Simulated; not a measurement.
# GeF2 (model cell, started as fluorite): a soft mode frozen in, part 3 of 3

Wanted: the energy along a soft mode of GeF2 (model cell, started as fluorite) and the structure at the end.

DFT PBEsol, scalar-relativistic, plane waves, PAW.

So far. Step 4 (The mode frozen in, largest atomic shift 0.32 Å): The energy, extrapolated to zero smearing, is -37.56 meV/atom against the undistorted cell. Step 5 (Energy along the mode, all amplitudes (two of the runs …): The lowest of the steps tried is at 0.32 Å, 37.6 meV/atom below the parent; the bottom of the well need not coincide with a step.

The structure was built from a prototype and need not be the compound's stable phase.

**6. Relaxing from the distorted cell (continued)**

Step by step (22 of 28):

```
step  energy less that of the first step (eV)  largest force component (eV/Å)  pressure (GPa)  volume (Å³)
   1                                   0.0000                          0.3056            4.50       162.18
   2                                  -0.3187                          0.4995           -2.05       175.14
   4                                  -0.7862                          0.6795           -3.53       180.67
   5                                  -0.9554                          0.3626            0.85       178.81
   6                                  -0.9979                          0.1055           -0.35       178.91
   7                                  -1.0112                          0.0481            0.22       177.73
   9                                  -1.0153                          0.0134            0.02       177.35
  10                                  -1.0146                          0.0029            0.00       177.61
  11                                  -1.0148                          0.0004            0.00       177.55
  13                                  -1.2373                          0.0155            0.61       182.09
  14                                  -1.2272                          0.0672           -0.11       186.05
  15                                  -1.2247                          0.0215            0.03       187.03
  16                                  -1.2228                          0.0091           -0.01       187.42
  18                                  -1.2215                          0.0010           -0.01       187.65
 19*                                  -1.2799                          0.0018            0.16       187.65
  20                                  -1.2832                          0.0029            0.05       187.88
  22                                  -1.2819                          0.0010            0.00       188.37
 23*                                  -1.2860                          0.0011            0.02       188.37
  24                                  -1.2873                          0.0008            0.01       188.19
  25                                  -1.2870                          0.0005            0.00       188.27
  27                                  -1.2871                          0.0011            0.00       188.20
 28*                                  -1.2869                          0.0011            0.00       188.20
```

Relaxation steps marked * repeat the geometry before them on a plane-wave basis chosen anew for their cell, so energy and pressure can jump there. Other such steps can lie between the rows shown. Relaxation step 9 was tried and not accepted.

The run keeps the 8 symmetry operations that it works with, so distortions that break them were not tested.

```
     cell as run  before  after   change
           a (Å)   3.856  4.214   +9.3 %
           b (Å)   5.453  5.122   -6.1 %
           c (Å)   7.712  8.720  +13.1 %
volume (Å³/atom)   13.51  15.68  +16.0 %
```

The atoms that moved most (Å, as changes of fractional coordinates times the final cell):

```
atom      dx      dy      dz  length
  F8  -0.073  -0.526   0.526   0.748
 F10   0.073   0.526  -0.526   0.748
 F11   0.073  -0.526   0.526   0.748
  F5  -0.073   0.526  -0.526   0.748
 F12   0.271   0.261  -0.261   0.458
  F7  -0.271   0.261  -0.261   0.458
  F6  -0.271  -0.261   0.261   0.458
  F9   0.271  -0.261   0.261   0.458
```

The relaxed structure:

```xyz
12
Lattice="0.0000 2.9794 2.9794 -5.1222 0.0000 0.0000 0.0000 -6.1659 6.1659" Properties=species:S:1:pos:R:3 pbc="T T T"
Ge   -5.2347   -6.3932    6.3932
Ge    0.1125   -3.3103    3.3103
Ge   -2.4486    0.1755    2.8039
Ge   -2.6736   -2.9075    5.8869
F    -3.7263    2.2157    0.7637
F    -4.3012   -2.0540    5.0334
F    -1.7401   -1.0807    1.0807
F    -1.1652   -5.3505    5.3505
F    -0.8210    1.0290    1.9504
F    -1.3959   -0.8673    3.8467
F    -3.9570   -2.2675    2.2675
F    -3.3821   -4.1637    4.1637
```

This step gave:

- pressure: -1.86e-4 GPa
- gap on the k-mesh: 4.102 eV
- volume per atom: 15.68 Å³

The distorted start has space group Pnma; the relaxation ends in Pnma.

**7. What came out**

```yaml
unstable_mode_of_the_parent: q = (0, 0.25, -0.25), 132i cm⁻¹
depth_at_the_lowest_point_sampled: 37.6 meV/atom
largest_atomic_shift_at_that_point: 0.32 Å
space_group_reached_within_0p01_a: Pnma
energy_gained_over_the_parent_first_relaxation_on_the_mesh_of_the_frozen_mode: 145 meV/atom
volume_per_atom_phase_reached: 15.7 Å³
gap_on_the_k_mesh_phase_reached: 4.10 eV
```

Along this mode the structure falls into Pnma, 145 meV/atom below the parent. At the parent's cell the well is 37.56 meV/atom deep on the steps tried, with its lowest point at a shift of 0.32 Å. Relaxing atoms and cell changes the gain by +107.24 meV/atom against the lowest step (energies at zero smearing). Most of the total comes from this relaxation. The modes of the phase reached were not computed on this path. Of the 4 patterns followed to their end from this parent, this one ends 16.0 meV/atom above the lowest, P4_12_12. Each path keeps the symmetry of its pattern, so a lower phase may lie along a pattern not tried. The program warns that the interpolation holds no quadrupole term, so branches close to Γ can be off in this crystal. The volume moved by more than a tenth on the k mesh of the start, so the energy gain is rough. The starting cell was built on a prototype and not taken from a measurement, so the phase need not exist.

Wall times in the study that this comes from, which may hold more runs than are used here (PBEsol, GeF2, cutoff 420 eV), all on 4 threads of Arm Neoverse V1, shared host:

| run | atoms | k-mesh | q-mesh | runs | wall time |
| --- | --- | --- | --- | --- | --- |
| DFPT phonons | 3 | 8×8×8 | 4×4×4 | 1 | 1.8 min |
| SCF | 12 | 6×4×4 | – | 2 | 6.7 to 9.6 s each |
| cell relaxation | 12 | 6×4×4 | – | 1 | 4 min |

[Logs are printed without paths, hosts, clocks, repeated set-up lines and the standing remarks that a program may print on its own settings, such as how far it seeks lower states.]

[Hosts, paths, dates, database ids (printed as entryN), source tags and the programs' standing remarks are cut or masked in the printed files.]
